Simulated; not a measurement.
# The V2NOS MXene bilayer (AA) under a gate

How does the V2NOS MXene bilayer (AA) take up charge from its gate?

Calculated with an electronic-structure code; plane-wave DFT, PBE-D3(BJ), built-in PAW, in the first sound run; inputs show where later runs differ.

## (1) The starting structure

The cell holds 10 atoms: 2 S, 4 V, 2 N and 2 O. Its edges and angles: a = 2.941 Å, b = 2.941 Å, c = 57.611 Å, α = 90.0°, β = 90.0°, γ = 120.0°. Regions: layer 1: V2NOS MXene, 5 atoms (1 S, 2 V, 1 N and 1 O); layer 2: V2NOS MXene, 5 atoms (1 S, 2 V, 1 N and 1 O). Vacuum lies along c.

Structure file:

```cif
data_structure
_symmetry_space_group_name_H-M 'P 1'
_symmetry_Int_Tables_number 1
_cell_length_a 2.9407
_cell_length_b 2.9407
_cell_length_c 57.6110
_cell_angle_alpha 90.000
_cell_angle_beta 90.000
_cell_angle_gamma 120.000
_cell_volume 431.44
loop_
_atom_site_label
_atom_site_type_symbol
_atom_site_fract_x
_atom_site_fract_y
_atom_site_fract_z
_atom_site_occupancy
S1 S 0.33333 0.66667 0.38448 1
V2 V 0.66667 0.33333 0.41458 1
N3 N 0.00000 0.00000 0.43472 1
V4 V 0.33333 0.66667 0.45486 1
O5 O 0.66667 0.33333 0.47440 1
S6 S 0.33333 0.66667 0.52560 1
V7 V 0.66667 0.33333 0.55571 1
N8 N 0.00000 0.00000 0.57585 1
V9 V 0.33333 0.66667 0.59599 1
O10 O 0.66667 0.33333 0.61552 1
```

## (2) Relaxation

The starting cell is a guess, so the in-plane lattice and the atoms are relaxed first, with the slab cut off from its images along the normal.

The input, input.yaml:

```yaml
crystal:
  lattice:
    - [2.940652, 0.0, 0.0]
    - [-1.470326, 2.5466793357, 0.0]
    - [0.0, 0.0, 57.610968129]
  atoms:
    - { symbol: S, position: [0.3333333333, 0.6666666667, 0.3844753997] }
    - { symbol: V, position: [0.6666666667, 0.3333333333, 0.4145793149], spin: 2.0 }
    - { symbol: "N", position: [0.0, 0.0, 0.434719628] }
    - { symbol: V, position: [0.3333333333, 0.6666666667, 0.454859941], spin: 2.0 }
    - { symbol: O, position: [0.6666666667, 0.3333333333, 0.4743972364] }
    - { symbol: S, position: [0.3333333333, 0.6666666667, 0.5256027636] }
    - { symbol: V, position: [0.6666666667, 0.3333333333, 0.5557066788], spin: 2.0 }
    - { symbol: "N", position: [0.0, 0.0, 0.5758469918] }
    - { symbol: V, position: [0.3333333333, 0.6666666667, 0.5959873049], spin: 2.0 }
    - { symbol: O, position: [0.6666666667, 0.3333333333, 0.6155246003] }
  periodic: [true, true, false]
magnetization:
  spin_polarized: true
kpoints:
  mp_grid: { grid: [12, 12, 1] }
hamiltonian:
  xc: pbe
  dispersion: d3bj
scf:
  occupations: { method: fermi_dirac, width: 0.05 }
  convergence: { dr2_threshold: 1.0e-09 }
relax:
  f_tol: 0.004
  max_steps: 90
  cell: {}
output:
  write_potential: true
  write_density: true
  volumetric_format: npy
```

The run is started by

```bash
dft run input.yaml --threads 4 --pin off --max-ram 12288MiB --backend cpu --events-out ev --progress --plain --runs-dir out
```

Numbers of over 12 decimals in the logs are rounded to 6 here.

The log of the run:

```text
Warning: relax.cell: scf.convergence.dr2_threshold = 1e-9 eV is looser than the 1.84026081489e-10 eV advised for a relaxation that steers and ends on the stress (1e-10 eV for each atom of the cell: 10, times the square of relax.cell.stress_2d_tol = 0.05 N/m over 23.3 Å (the atoms' height at the walk's start and 5 Å past either face), 2.145e-2 GPa, over a crystal's default 0.05). What an SCF threshold leaves in a stress goes as its square root, and in the free energy as the threshold itself, and one threshold admits the most on a small cell: [figures from the program's tests cut] Set scf.convergence.dr2_threshold to 1.84026081489e-10 eV or tighter. [rest of the remark cut]
Engine: dft, aarch64-unknown-linux-gnu
Pseudopotentials: kind: paw
Pseudopotential: S, paw, valence charge 6, recommended cutoff 420 eV (normal), S.paw
Pseudopotential: V, paw, valence charge 13, recommended cutoff 420 eV (normal), V.paw
Pseudopotential: N, paw, valence charge 5, recommended cutoff 420 eV (normal), N.paw
Pseudopotential: O, paw, valence charge 6, recommended cutoff 420 eV (normal), O.paw
Functional definition: PBE
  parameter kappa = 0.804
  parameter beta = 0.066725
  exchange = pbe_x(kappa = kappa, mu = beta*pi^2/3)
  correlation = pbe_c(beta = beta)
Crystal: 10 atoms, lattice volume = 431.443 Å³
Basis set: ecut = 420 eV, 8305 PW (Γ), exchange–correlation on 40×40×800 points (8 copies of the dense FFT grid, shifted against one another)
Bands: 57, of which v1, the nominal top of the filled ones, is band 43 counted from 1 (42 counted from 0)
Symmetry: 6 space group operations
Space group: P3m1 (ITA 156), of the structure as read, at distance tolerance 7.6e-5 Å
Magnetic group: BNS 156.49 (UNI 1279), of the structure as read, at distance tolerance 7.6e-5 Å
k-points: 19 of 144 (time reversal used)
Non-local potential: S, projectors of the file, l = 0: 2, l = 1: 2, l = 2: 2
Non-local potential: V, projectors of the file, l = 0: 3, l = 1: 2, l = 2: 3, l = 3: 1
Non-local potential: N, projectors of the file, l = 0: 2, l = 1: 2, l = 2: 1
Non-local potential: O, projectors of the file, l = 0: 2, l = 1: 2, l = 2: 1
PAW form: soft (Blöchl's): semilocal exchange-correlation on the pseudo side does not see the compensation charge
PAW one-centre angular grid: S, 110 points (default); XC on 64 Gauss nodes
PAW one-centre angular grid: V, 590 points (default); XC on 64 Gauss nodes
PAW one-centre angular grid: N, 110 points (default); XC on 64 Gauss nodes
PAW one-centre angular grid: O, 110 points (default); XC on 64 Gauss nodes
Initial density: superposition of atomic densities (neutral atoms: chi_scale 0, normalization atom)
Starting moments: Σ|m| = 8 μB on 4 of 10 sites
Initial wavefunctions: pseudopotential atomic-orbital guess
Functional: x = pbe(κ = 0.804, μ = 0.219515), c = pbe(β = 0.066725)
SCF iter   1: F=—  HF=-15375.400577 eV  |F-HF|=—  |Δ(HF+E_count)|=         —  Δρ=5.52e-2 (↑5.52e-2 ↓3.73e-2)  dr2=4.87e1  dr2_m=1.88e0  M=4.398 μB ∫|m|=5.251 μB  β_m=0.30  ethr=3.10e-3  ⟨swp⟩=14.8  Hψ=14570  notcnv=0
Mixer restart at iter 1: flushing history
preconditioner: auto → LDOS  [metal: Δε(μ)=0.008 eV  Ē_g=9.938 eV  σ=0.050 eV  W_gap=0.04  n_scr=38 (ndim 8)  ℏωp=13.1 eV  f_vac=0.710  D(μ)=7.69/eV (n_scr^D=32)]
spin=Collinear: LDOS preconditioning applied to the charge; magnetization (m = ρ↑ − ρ↓) channel mixes plain (no charge-response kernel on spin).
SCF iter   2: F=—  HF=-15369.842601 eV  |F-HF|=—  |Δ(HF+E_count)|=    5.56e0  Δρ=3.73e-2 (↑3.73e-2 ↓2.36e-2)  dr2=1.98e1  dr2_m=1.08e0  M=3.980 μB ∫|m|=5.014 μB  β_m=0.56  ethr=3.10e-3  ⟨swp⟩=3.3  Hψ=4613  notcnv=0  defer=143
SCF iter   3: F=—  HF=-15366.723898 eV  |F-HF|=—  |Δ(HF+E_count)|=    3.12e0  Δρ=9.02e-3 (↑7.35e-3 ↓9.02e-3)  dr2=3.51e-1  dr2_m=1.97e-1  M=2.870 μB ∫|m|=4.119 μB  β_m=0.62  ethr=3.10e-3  ⟨swp⟩=3.9  Hψ=5533  notcnv=0  defer=137
SCF iter   4: F=—  HF=-15366.927952 eV  |F-HF|=—  |Δ(HF+E_count)|=   2.04e-1  Δρ=6.52e-3 (↑6.52e-3 ↓5.49e-3)  dr2=3.32e-2  dr2_m=1.36e-1  M=2.568 μB ∫|m|=3.597 μB  β_m=0.81  ethr=4.09e-4  ⟨swp⟩=4.3  Hψ=5538  notcnv=0  defer=91
SCF iter   5: F=—  HF=-15367.529402 eV  |F-HF|=—  |Δ(HF+E_count)|=         —  Δρ=1.54e-2 (↑1.54e-2 ↓1.38e-2)  dr2=9.64e-2  dr2_m=8.36e-1  M=0.783 μB ∫|m|=1.248 μB  β_m=1.00  ethr=3.86e-5  ⟨swp⟩=3.6  Hψ=5681  notcnv=0  defer=91  κ⁻¹=2.9e-3(r=3)
SCF iter   6: F=—  HF=-15367.327375 eV  |F-HF|=—  |Δ(HF+E_count)|=   2.02e-1  Δρ=2.84e-3 (↑2.84e-3 ↓2.69e-3)  dr2=1.29e-1  dr2_m=2.62e-3  M=0.550 μB ∫|m|=0.977 μB  β_m=0.81  ethr=5.81e-5  ⟨swp⟩=3.9  Hψ=5244  notcnv=0  defer=88
SCF iter   7: F=—  HF=-15367.310765 eV  |F-HF|=—  |Δ(HF+E_count)|=   1.66e-2  Δρ=7.85e-4 (↑7.85e-4 ↓7.37e-4)  dr2=7.92e-3  dr2_m=1.23e-3  M=0.509 μB ∫|m|=0.930 μB  β_m=0.74  ethr=5.81e-5  ⟨swp⟩=4.0  Hψ=5945  notcnv=0  defer=44
SCF iter   8: F=—  HF=-15367.309234 eV  |F-HF|=—  |Δ(HF+E_count)|=   1.53e-3  Δρ=3.97e-4 (↑3.73e-4 ↓3.97e-4)  dr2=1.39e-3  dr2_m=4.86e-4  M=0.497 μB ∫|m|=0.918 μB  β_m=0.87  ethr=9.21e-6  ⟨swp⟩=3.5  Hψ=5372  notcnv=0  defer=40
SCF iter   9: F=—  HF=-15367.309478 eV  |F-HF|=—  |Δ(HF+E_count)|=   2.44e-4  Δρ=3.59e-4 (↑2.44e-4 ↓3.59e-4)  dr2=9.21e-4  dr2_m=2.83e-4  M=0.471 μB ∫|m|=0.882 μB  β_m=0.91  ethr=1.62e-6  ⟨swp⟩=2.9  Hψ=3832  notcnv=0  defer=40
SCF iter  10: F=—  HF=-15367.309444 eV  |F-HF|=—  |Δ(HF+E_count)|=   3.48e-5  Δρ=2.14e-4 (↑2.14e-4 ↓2.06e-4)  dr2=1.29e-4  dr2_m=1.58e-4  M=0.451 μB ∫|m|=0.844 μB  β_m=0.95  ethr=1.07e-6  ⟨swp⟩=3.1  Hψ=3966  notcnv=0  defer=40
SCF iter  11: F=—  HF=-15367.309471 eV  |F-HF|=—  |Δ(HF+E_count)|=   2.79e-5  Δρ=1.54e-4 (↑1.54e-4 ↓1.34e-4)  dr2=1.49e-4  dr2_m=6.53e-5  M=0.436 μB ∫|m|=0.805 μB  β_m=0.98  ethr=1.50e-7  ⟨swp⟩=3.9  Hψ=5173  notcnv=0  defer=40
SCF iter  12: F=—  HF=-15367.309501 eV  |F-HF|=—  |Δ(HF+E_count)|=   2.97e-5  Δρ=9.57e-5 (↑9.57e-5 ↓8.34e-5)  dr2=1.13e-4  dr2_m=1.66e-5  M=0.415 μB ∫|m|=0.748 μB  β_m=0.80  ethr=1.50e-7  ⟨swp⟩=3.7  Hψ=5012  notcnv=0  defer=40
SCF iter  13: F=—  HF=-15367.309475 eV  |F-HF|=—  |Δ(HF+E_count)|=   2.56e-5  Δρ=3.92e-5 (↑3.92e-5 ↓3.50e-5)  dr2=3.83e-6  dr2_m=5.04e-6  M=0.405 μB ∫|m|=0.728 μB  β_m=0.90  ethr=1.31e-7  ⟨swp⟩=3.3  Hψ=4568  notcnv=0  defer=40
SCF iter  14: F=—  HF=-15367.309482 eV  |F-HF|=—  |Δ(HF+E_count)|=   7.08e-6  Δρ=3.28e-5 (↑3.17e-5 ↓3.28e-5)  dr2=2.14e-6  dr2_m=3.90e-6  M=0.401 μB ∫|m|=0.719 μB  β_m=0.95  ethr=4.45e-9  ⟨swp⟩=3.2  Hψ=5058  notcnv=0  defer=40
[...]
relax step   9: F+E_penalty+E_count = -15368.00045982 eV  Δ(F+E_penalty+E_count) = -2.004e-3 eV  max|allowed force component| = 2.477e-3 eV/Å  Δτ_max = 0.0000 Å  P = +0.055 N/m  Ω = 434.166 Å³  fix = [c, alpha, beta]  reactions: c +0.000 N/m  stress off target by 5.53e-2 N/m on what of the cell is left free  SCF on the basis re-selected at this cell (its energy is not comparable with the rows above)  (5 SCF iters)
relax step  10: F+E_penalty+E_count = -15368.00040840 eV  Δ(F+E_penalty+E_count) = +5.142e-5 eV  max|allowed force component| = 9.469e-4 eV/Å  Δτ_max = 0.0003 Å  P = +0.002 N/m  Ω = 434.244 Å³  energy of the carried Pulay correction = -5.424e-5 eV  fix = [c, alpha, beta]  reactions: c +0.000 N/m  (7 SCF iters, accepted)
iter 1 solved again at ethr=1.18e-7 eV; its pass at ethr=3.10e-3 eV (dr2=1.01e-4 eV) is discarded
SCF iter   1: F=—  HF=-15368.000548 eV  |F-HF|=—  |Δ(HF+E_count)|=         —  Δρ=7.88e-7 (↑7.88e-7 ↓7.42e-7)  dr2=1.01e-8  dr2_m=3.61e-10  M=-0.000 μB ∫|m|=0.000 μB  β_m=0.65  ethr=1.18e-7  ⟨swp⟩=7.3  Hψ=26308  notcnv=0
eigensolver tolerance schedule: the retry pair's looser diagonalisation over-reported the residual by 10077.99 of it (diagonalisation noise at 0.62 of the residual, at the tolerance the schedule requests for it); recorded, not acted on — ethr = c·dr2/N_el stays at c = 1.0e-1
spin=Collinear: LDOS preconditioning applied to the charge; magnetization (m = ρ↑ − ρ↓) channel mixes plain (no charge-response kernel on spin).
SCF iter   2: F=—  HF=-15368.000458 eV  |F-HF|=—  |Δ(HF+E_count)|=   9.03e-5  Δρ=7.09e-7 (↑7.09e-7 ↓7.05e-7)  dr2=1.12e-8  dr2_m=2.38e-10  M=-0.000 μB ∫|m|=0.000 μB  β_m=0.30  ethr=1.17e-11  ⟨swp⟩=6.9  Hψ=9838  notcnv=0
SCF iter   3: F=—  HF=-15368.000458 eV  |F-HF|=—  |Δ(HF+E_count)|=   2.34e-9  Δρ=4.31e-7 (↑4.31e-7 ↓4.11e-7)  dr2=2.34e-9  dr2_m=2.72e-10  M=-0.000 μB ∫|m|=0.000 μB  β_m=0.65  ethr=1.17e-11  ⟨swp⟩=2.3  Hψ=3155  notcnv=0
SCF iter   4: F=-15368.000458 eV  HF=-15368.000458 eV  |F-HF|=2.72e-9  |Δ(HF+E_count)|=  1.69e-10  Δρ=2.44e-7 (↑2.44e-7 ↓2.38e-7)  dr2=6.45e-10  dr2_m=2.94e-11  M=-0.000 μB ∫|m|=0.000 μB  ethr=1.16e-12  ⟨swp⟩=15.0  Hψ=19233  notcnv=0
the starting moments were not kept: the SCF closed with an absolute magnetisation of 1.2e-4 μB, where they sum to 8 μB in size (4 sites). That is at most 0.1 of that sum.
SCF 11 converged in 4 iterations: F = -15368.000458 eV  dr2 = 6.45e-10
relax step  11: F+E_penalty+E_count = -15368.00045751 eV  Δ(F+E_penalty+E_count) = -4.911e-5 eV  max|allowed force component| = 9.390e-4 eV/Å  Δτ_max = 0.0000 Å  P = +0.002 N/m  Ω = 434.244 Å³  fix = [c, alpha, beta]  reactions: c +0.000 N/m  stress off target by 2.20e-3 N/m on what of the cell is left free  SCF on the basis re-selected at this cell (its energy is not comparable with the rows above)  (4 SCF iters)
basis re-selected at this cell: Δ(F+E_penalty+E_count) = -4.911e-5 eV, ΔP = +0.001 N/m vs the last step (what re-selecting the basis moved, of the pressure what is left beyond the Pulay correction that the steps carried, after the strain that the cell walked since its last selection, with what the two solves' SCF thresholds leave and, on support functions, any second-order correction that the steps lacked; it is no m [...]
WARN: The output density's exchange-correlation potential varies sharply where the density is thin. Do not read a vacuum level from v_tot or v_xc, or from such a field of the output density. On a cell that repeats whose density bears no net charge and no dipole along the vacuum's axis use v_es (v_loc + v_h of the components); under efield.dipole_correction with no amplitude use v_es + v_field, which holds any externa [...]
SCF converged after 4 iterations
Magnetization: -0.0001 μB (43.0000 up, 43.0000 down)
Absolute magnetization: 0.0001 μB (∫|ρ↑−ρ↓|, with the PAW one-centre terms)
Spin contamination: 0.0000 ħ² per cell (⟨S²⟩ above its minimum at these occupations)
Per-site moments (μB) at R_I (Å): [(-2.3404108056017443e-6, 0.965127), (1.611089270072955e-5, 0.833154), (1.4311584877324218e-6, 0.833154), (-5.769549846396448e-5, 0.813182), (4.5035832629162273e-7, 0.813182), (-6.869307028496142e-7, 0.964079), (2.933983559809834e-6, 0.833865), (2.004354322548997e-7, 0.833865), (-1.2473512884243416e-5, 0.810253), (-4.134268672069287e-8, 0.810253)]
Free energy (F): -15368.000458 eV
Harris-Foulkes:  -15368.000458 eV  (|F-HF|=2.72e-9)
Internal energy: -15367.953685 eV  (E = F + TS)
E sigma→0 (E₀):  -15367.977071 eV
Entropy (-TS):   -0.046773 eV (-4.677 meV/atom)
Fermi energy:    -5.774554 eV
--- Per-component energies (eV) ---
  E_band       = -2329.684970
  E_kinetic    = 2180.228123
  E_local      = -867454.122119  (includes V_loc(G=0)·N_el)
  E_nonlocal   = 53.085061
  E_hartree    = 432488.766512
  E_xc         = -988.671477
  E_vxc        = -1184.341873  (∫ρ·V_xc dr)
  E_paw        = -6216.959993  (= ΣΔE_a)
  E_vpaw       = -902.072148  (= ΣTr[D̂ρ^β])
  E_aug_tail   = 0.006271  (compensation charges beyond the density's cutoff)
  E_ewald      = 424573.093870
  E_disp       = -3.379935  (pairwise vdW)
  E_smearing   = -0.046773  (= −TS)
  E_closure    = 0.000000  (closes the sum)
  Σ components = -15368.000458   (vs F -15368.000458, Δ=0.00e0)
--- Forces (eV/Å), atoms counted from 1 ---
  atom   1  S      0.00000000     0.00000000    -0.00014118
  atom   2  V     -0.00000000    -0.00000000     0.00011579
  atom   3  N      0.00000000     0.00000000    -0.00052016
  atom   4  V      0.00000000    -0.00000000     0.00093906
  atom   5  O      0.00000000    -0.00000000    -0.00038831
  atom   6  S      0.00000000     0.00000000     0.00015230
  atom   7  V     -0.00000000    -0.00000000    -0.00019861
  atom   8  N      0.00000000     0.00000000    -0.00040501
  atom   9  V      0.00000000     0.00000000     0.00045167
  atom  10  O      0.00000000    -0.00000000    -0.00000494
  max |Σ_I F_I| component: 6.21e-7 eV/Å
--- 2D stress c σ (N/m, compression-positive) ---
        0.002195       0.000000       0.000000
        0.000000       0.002195      -0.000000
        0.000000      -0.000000       0.000000
  P = ½ c Tr σ = 0.0022 N/m
--- Band table (eV; the first three rows and the last of 38) ---
  k-point 0 ↑: bands = [... 39 lower, -6.8545, -6.1914, -6.0775, -6.0775, -6.0518, -6.0355, -6.0355, -5.4371, ... 10 higher]
  k-point 1 ↑: bands = [... 39 lower, -7.0486, -6.5308, -6.4711, -5.8831, -5.8323, -5.7273, -5.6740, -5.3603, ... 10 higher]
  k-point 2 ↑: bands = [... 39 lower, -7.2455, -6.9434, -6.8528, -5.8346, -5.7973, -5.4880, -5.4106, -5.2678, ... 10 higher]
  k-point 18 ↓: bands = [... 39 lower, -9.0650, -6.0112, -5.9096, -5.8332, -5.7910, -5.3910, -5.3176, -4.8971, ... 10 higher]
  the weakly bound empty levels are not read free of the cell's end (no_gap_told)
--- Relaxed structure (9 steps of the walk, 8 accepted, 2 SCFs on fresh bases) ---
  F+E_penalty+E_count = -15368.00045751 eV   max|allowed force component| = 9.390e-4 eV/Å   (the final SCF, on the basis selected at the relaxed cell)
  cell:  # Å, volume = 434.2442 Å³
    - [2.950184, 0, 0]
    - [-1.475092, 2.554934, 0]
    - [0, 0, 57.610968129]
  atoms:
    - { symbol: S, position: [0.333333, 0.666667, 0.392965] }
    - { symbol: V, position: [0.666667, 0.333333, 0.420807] }
    - { symbol: N, position: [7.147803330243113e-18, 0, 0.439649] }
    - { symbol: V, position: [0.333333, 0.666667, 0.459006] }
    - { symbol: O, position: [0.666667, 0.333333, 0.476233] }
    - { symbol: S, position: [0.333333, 0.666667, 0.523820] }
    - { symbol: V, position: [0.666667, 0.333333, 0.551599] }
    - { symbol: N, position: [-7.759491848386801e-18, 0, 0.570496] }
    - { symbol: V, position: [0.333333, 0.666667, 0.590072] }
    - { symbol: O, position: [0.666667, 0.333333, 0.607054] }
```

Elapsed: 8.9 min, on 4 threads of Arm Neoverse V1, shared host; peak memory 1.3 GiB.

Step by step:

```csv
step,energy less that of the first step (eV),largest force component (eV/Å),volume (Å³)
1,0.0000,2.1915,431.44
2,-0.5964,0.5358,439.33
3,-0.6783,0.1201,433.96
4,-0.6757,0.1923,433.10
5,-0.6878,0.0439,434.17
6,-0.6887,0.0186,434.17
7,-0.6889,0.0025,434.21
8,-0.6890,0.0026,434.17
9*,-0.6910,0.0025,434.17
10,-0.6909,0.0009,434.24
11*,-0.6910,0.0009,434.24
```

Relaxation steps marked * repeat the geometry before them on a plane-wave basis chosen anew for their cell, so energy and pressure can jump there. Relaxation step 4 was tried and not accepted.

The run keeps the 6 symmetry operations that it works with, so distortions that break them were not tested.

```
cell as run  before  after  change
      a (Å)   2.941  2.950  +0.3 %
      b (Å)   2.941  2.950  +0.3 %
```

The atoms that moved most (Å, along periodic axes as changes of fractional coordinates times the final cell, across vacuum about the mean position):

```
atom     dx     dy      dz  length
  S1  0.000  0.000   0.489   0.489
 O10  0.000  0.000  -0.488   0.488
  V2  0.000  0.000   0.359   0.359
  V9  0.000  0.000  -0.341   0.341
  N8  0.000  0.000  -0.308   0.308
  N3  0.000  0.000   0.284   0.284
  V4  0.000  0.000   0.239   0.239
  V7  0.000  0.000  -0.237   0.237
```

Numbers from this step:

```yaml
energy_at_zero_smearing: -15367.9771 eV
```

The lattice constant a goes from 2.941 to 2.950 Å.

(Part 1 of 3 ends here.)

[Logs are printed without paths, hosts, clocks, repeated set-up lines and the standing remarks that a program may print on its own settings, such as how far it seeks lower states.]

[Hosts, paths, dates, database ids (printed as entryN), source tags and the programs' standing remarks are cut or masked in the printed files.]

[Maps of the electrostatic potential energy from the program leave out the sawtooth potential of an applied field or a dipole correction, so their vacuum need not be flat; planar profiles and work functions include it.]
